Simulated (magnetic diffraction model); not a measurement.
## Solving a magnetic structure from powder neutron data: ZrCoCl₆

Space group Fm-3m (no. 225), a = 10.2720 Å.

```csv
site,atom,x,y,z
4b,Zr,1/2,0,0
4a,Co,0,0,0
24e,Cl,0,0,0.7464
```

This is a made-up structure (elements placed in a structure type, unrelaxed), so the numbers test the method and describe no known phase.

Only Co is taken to order (form factors of Co2+); orders and moment sizes are assumed, and not adapted to the symmetry. Radiation: neutrons of λ = 2.567 Å, 1.5° to 90°; isotropic B of 0.52 Å² (Zr), 0.73 Å² (Co) and 0.64 Å² (Cl). Simulated constant-wavelength pattern: nuclear and magnetic terms add, the magnetic one as |2.695 fm × Σ f S⊥ exp(2πi Q·r) exp(−B s²)|², summed over all Q at one angle with the factor 1/(sin²θ cos θ). For a modulated order the moment at position r is S exp(−2πi k·r) + c.c., with S = m/2 for a sine wave of amplitude m and S = m(u + iv)/2 for moments turning in a plane, u and v being orthogonal unit vectors in it; the phase factor of the sum at Q = H + k is then exp(2πi H·r). Free-ion form factors, Sears's scattering lengths of 1992, no absorption; a label names one of the reflections at its angle. The strongest nuclear line in the range is 100, and lines under 0.2 are left out.

Above the ordering temperature:

| 2θ (°) | index | I |
| --- | --- | --- |
| 25.00 | (1 1 1) | 4.5 |
| 28.94 | (2 0 0) | 58.9 |
| 41.39 | (2 2 0) | 6.5 |
| 48.97 | (3 1 1) | 1.9 |
| 51.30 | (2 2 2) | 75.2 |
| 59.97 | (4 0 0) | 85.9 |
| 66.00 | (3 3 1) | 0.4 |
| 67.95 | (4 2 0) | 52.2 |
| 75.49 | (4 2 2) | 4.9 |
| 80.97 | (5 1 1) | 3.0 |
| 89.95 | (4 4 0) | 100.0 |

Below it (cell unchanged):

```tsv
2θ (°)	I
3.58	45.0
23.08	2.4
25.00	4.5
25.26	0.8
27.28	2.0
28.94	58.9
29.17	1.2
32.66	0.5
38.79	0.9
41.39	6.5
41.56	0.5
44.19	0.7
45.46	0.8
47.92	0.8
48.97	1.9
49.11	0.4
50.29	0.7
51.30	75.2
52.58	0.5
53.69	0.4
59.97	85.9
60.10	0.2
63.15	0.5
64.15	0.4
66.00	0.4
67.95	52.2
68.07	0.3
69.03	0.4
71.88	0.4
73.75	0.3
75.49	4.9
77.44	0.2
80.97	3.0
89.95	100.0
```

**Question.** Check that the new lines index with k = (0 0 1/4), then choose among these models:
A. a sine wave with moments along [001] (amplitudes given), 2.9 μB on Co
B. a sine wave with moments along [010] (amplitudes given), 2.9 μB on Co
C. moments turning in the plane of [100] and [010], 2.9 μB on Co
D. a sine wave with moments along [100] (amplitudes given), 2.9 μB on Co

The new lines index as (0 0 1/4) at 3.58°, (1 1 3/4) at 23.08°, (0 0 7/4) at 25.26° and (1 1 5/4) at 27.28°, that is as H ± k with k = (0 0 1/4), one of 3 inequivalent arms of its star (k and −k counted as one), which a powder can't tell apart. Satellites come in pairs about each point of the reciprocal lattice.

Magnetic intensity, observed (below minus above) and for each model:

| 2θ (°) | index | observed | A | B | C | D |
| --- | --- | --- | --- | --- | --- | --- |
| 3.58 | (0 0 1/4) | 45.0 | <0.2 | 22.5 | 45.0 | 22.5 |
| 23.08 | (1 1 3/4) | 2.4 | 1.6 | 1.2 | 2.4 | 1.2 |
| 25.26 | (0 0 7/4) | 0.8 | <0.2 | 0.4 | 0.8 | 0.4 |
| 27.28 | (1 1 5/4) | 2.0 | 0.8 | 1.0 | 2.0 | 1.0 |
| 29.17 | (2 0 1/4) | 1.2 | 1.2 | 0.6 | 1.2 | 0.6 |
| 38.79 | (2 0 7/4) | 0.9 | 0.3 | 0.4 | 0.9 | 0.4 |
| 44.19 | (2 0 9/4) | 0.7 | <0.2 | 0.3 | 0.7 | 0.3 |
| 45.46 | (1 1 11/4) | 0.8 | <0.2 | 0.4 | 0.8 | 0.4 |

Model C matches.

The structure used: k = (0 0 1/4), moments turning in the plane of [100] and [010], 2.9 μB on Co.

[Logs are printed without paths, hosts, clocks, repeated set-up lines and the standing remarks that a program may print on its own settings, such as how far it seeks lower states.]
